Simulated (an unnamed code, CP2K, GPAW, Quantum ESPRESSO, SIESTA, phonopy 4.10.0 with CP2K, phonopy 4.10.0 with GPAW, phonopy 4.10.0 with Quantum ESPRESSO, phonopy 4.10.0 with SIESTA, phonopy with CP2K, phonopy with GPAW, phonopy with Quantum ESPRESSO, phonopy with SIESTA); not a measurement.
## HfO2 (P-6m2): frozen phonons in the unit cell

Is this structure of HfO2 (P-6m2) stable at the zone centre, and do the programs agree?

Program: Quantum ESPRESSO 7.5. Level of theory: DFT LDA, scalar-relativistic, plane waves, JTH PAW pseudopotentials (first level). Results are calculated unless marked as measured.

**1. Starting point**

The cell holds 3 atoms: 1 Hf and 2 O. Cell: a = 3.240 Å, b = 3.240 Å, c = 20.000 Å, α = 90.0°, β = 90.0°, γ = 120.0°. Vacuum lies along c.

Coordinates:

```cif
data_structure
_symmetry_space_group_name_H-M 'P 1'
_symmetry_Int_Tables_number 1
_cell_length_a 3.2400
_cell_length_b 3.2400
_cell_length_c 20.0000
_cell_angle_alpha 90.000
_cell_angle_beta 90.000
_cell_angle_gamma 120.000
_cell_volume 181.82
loop_
_atom_site_label
_atom_site_type_symbol
_atom_site_fract_x
_atom_site_fract_y
_atom_site_fract_z
_atom_site_occupancy
Hf1 Hf 0.33333 0.66667 0.50000 1
O2 O 0.66667 0.33333 0.56125 1
O3 O 0.66667 0.33333 0.43875 1
```

**2. A probe with smearing**

A cheap run with smearing and empty bands tells whether the crystal has a gap, which sets the smearing width and the k meshes later on.

This step: DFT LDA, scalar-relativistic, plane waves, PAW; PAW set soft_1 (unnamed code).

File input.yaml:

```yaml
crystal:
  lattice:
    - [3.24, 0.0, 0.0]
    - [-1.62, 2.80592, 0.0]
    - [0.0, 0.0, 20.0]
  atoms:
    - { symbol: Hf, position: [0.333333, 0.666667, 0.5] }
    - { symbol: O, position: [0.666667, 0.333333, 0.56125] }
    - { symbol: O, position: [0.666667, 0.333333, 0.43875] }
kpoints:
  mp_grid: { grid: [6, 6, 1] }
hamiltonian:
  xc: lda
  pseudopotentials: { kind: paw, paw: { folder: soft_1 }, xc_functional: pbe }
scf:
  occupations: { method: gaussian, width: 0.1 }
output:
  forces: true
  stress: true
  eigenvalues: true
```

Started as:

```console
dft run input.yaml --threads 2 --pin off --max-ram 5120MiB --backend cpu --events-out ev --progress --plain --runs-dir out
```

Planned after this: the level's own cell, Quantum ESPRESSO LDA; forces on displaced atoms, Quantum ESPRESSO LDA (own cell); force constants by phonopy, Quantum ESPRESSO LDA (own cell); the level's own cell, GPAW LDA; forces on displaced atoms, GPAW LDA (own cell); force constants by phonopy, GPAW LDA (own cell); the two compared: Quantum ESPRESSO LDA JTH PAW 50 (own cell) and GPAW LDA 650 (own cell); atoms to rest in the given cell, CP2K LDA DZVP-MOLOPT-SR-GTH; forces on displaced atoms, CP2K LDA DZVP-MOLOPT-SR-GTH; force constants by phonopy, CP2K LDA DZVP-MOLOPT-SR-GTH; the two compared: Quantum ESPRESSO LDA JTH PAW 50 (own cell) and CP2K LDA DZVP-MOLOPT-SR-GTH 1200; relaxing the atoms, SIESTA LDA DZP; forces on displaced atoms, SIESTA LDA DZP; force constants by phonopy, SIESTA LDA DZP; side by side: Quantum ESPRESSO LDA JTH PAW 50 (own cell) and SIESTA LDA DZP; all levels side by side. Settings of the main run: X LDA, P JTH PAW, cutoff 50 Ry, smearing width 0.002 Ry, 9×9×1 k-mesh, own relaxed cell on, 1×1×1 supercell, displacement 0.02 Å, n displaced cells 3.

Before running: what should come out for the highest and lowest optical mode, Quantum ESPRESSO LDA JTH PAW 50 (own cell); highest and lowest optical mode, CP2K LDA DZVP-MOLOPT-SR-GTH 1200; and highest and lowest optical mode, SIESTA LDA DZP?

With Quantum ESPRESSO LDA the optical modes of HfO2 at the zone centre run from 160i to 716 cm⁻¹, so the structure is a saddle point at this level. In the first level's cell, SIESTA LDA DZP misses Quantum ESPRESSO LDA JTH PAW 50 by 1.9 %, and CP2K LDA DZVP-MOLOPT-SR-GTH 1200, the farthest, misses it by 3.8 % of its highest frequency (root mean square). Each in its own relaxed cell, GPAW LDA 650 misses Quantum ESPRESSO LDA JTH PAW 50 by 0.33 % of its highest frequency (root mean square).

* highest and lowest optical mode, Quantum ESPRESSO LDA JTH PAW 50 (own cell): 716 and -160 cm⁻¹
* highest and lowest optical mode, GPAW LDA 650 (own cell): 717 and -163 cm⁻¹
* highest and lowest optical mode, CP2K LDA DZVP-MOLOPT-SR-GTH 1200: 716 and -206 cm⁻¹
* highest and lowest optical mode, SIESTA LDA DZP: 716 and -183 cm⁻¹
* highest optical zone-centre mode (no LO-TO term) (first level): 715.7 cm⁻¹

Of the further levels GPAW LDA 650 (own cell) and SIESTA LDA DZP stand closest, 1.8 % apart by the same measure. Imaginary modes count as negative numbers here; near zero a small change of the force constants moves a frequency far, so these shares overstate differences in soft modes and another measure could rank the levels otherwise. Where modes are paired by rank, a crossing of modes can hide larger changes than these shares show. Every level has imaginary modes at the zone centre, so this structure is a saddle point. These are harmonic frequencies at zero temperature: anharmonic shifts and linewidths and thermal expansion are left out. Spin-orbit coupling is left out, which can matter for the heavy elements here. The sheet is repeated along c with vacuum between and no cut of the Coulomb interaction. The unnamed code's run uses PAW files made for PBE under another functional. The sheet was typed on a prototype.

Wall times in the study that this comes from, which may hold more runs than are used here (LDA, HfO2, 3 atoms), on shared hosts:

| program | run | k-mesh | cutoff | basis | supercell | hardware | wall time |
| --- | --- | --- | --- | --- | --- | --- | --- |
| unnamed code | SCF | 6×6×1 | 420 eV | – | – | 2 threads of Arm Neoverse V2 | 1.3 s |

[Host names and launcher messages were left out of these logs when they were recorded.]

[Logs are printed without paths, hosts, clocks, repeated set-up lines and the standing remarks that a program may print on its own settings, such as how far it seeks lower states.]

[Hosts, paths, dates, database ids (printed as entryN), source tags and the programs' standing remarks are cut or masked in the printed files.]
